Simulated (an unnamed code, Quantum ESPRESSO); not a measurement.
# 1T-BiTeI, 2 layers, AA stacking: the dipole at a withheld member of a series

How the rows were computed: Quantum ESPRESSO 7.5, PBE, GBRV ultrasoft. Cell and atoms are relaxed without a field with a D3(BJ) correction and then held. Sawtooth field with dipole correction, 17 Å of vacuum in the starting cell, Fermi-Dirac smearing of 0.002 Ry; bands along a path at each field. The series steps the field along the normal.

```
field along the normal  dipole (e Å)
                 0 V/Å         0.072
              0.05 V/Å         0.128
               0.1 V/Å         0.183
               0.2 V/Å         0.294
               0.3 V/Å         0.404
```

One more run was made and is withheld. What is the dipole at 0.4 V/Å?

**Fit.** The rows at 0.2 V/Å and 0.3 V/Å give a slope of (0.404 − (0.294))/(0.3 − (0.2)) = 1.1, so a straight line gives 0.514 e Å. A parabola through these and the row at 0.1 V/Å gives 0.513 e Å.

What the calculation gave: 0.515 e Å. The line misses by −0.001 and the parabola by −0.002 e Å. Both misses are under 5 % of the step from the nearer row.

**Limits.** Ions are held; semilocal gaps are too small; in strong fields empty levels can belong to the vacuum; one stacking. Members without a usable value, or on the other side of zero field or charge, are not listed.

Wall times in the study that this comes from, which may hold more runs than are used here (PBE, BiTeI, 6 atoms), all on 4 MPI ranks of Arm Neoverse V1, shared host:

| program | run | k-mesh | cutoff | runs | wall time |
| --- | --- | --- | --- | --- | --- |
| Quantum ESPRESSO's pw.x | SCF | 6×6×1 | 40 Ry | 11 | 69 s to 2.6 min each |
| Quantum ESPRESSO's pp.x | post-processing | – | – | 11 | 1.4 s each |
| Quantum ESPRESSO's pw.x | bands at fixed density | – | 40 Ry | 11 | 71 to 73 s each |

Each time is that of one step. Some steps read the files of earlier runs, which need not all be listed here.

[Logs are printed without paths, hosts, clocks, repeated set-up lines and the standing remarks that a program may print on its own settings, such as how far it seeks lower states.]
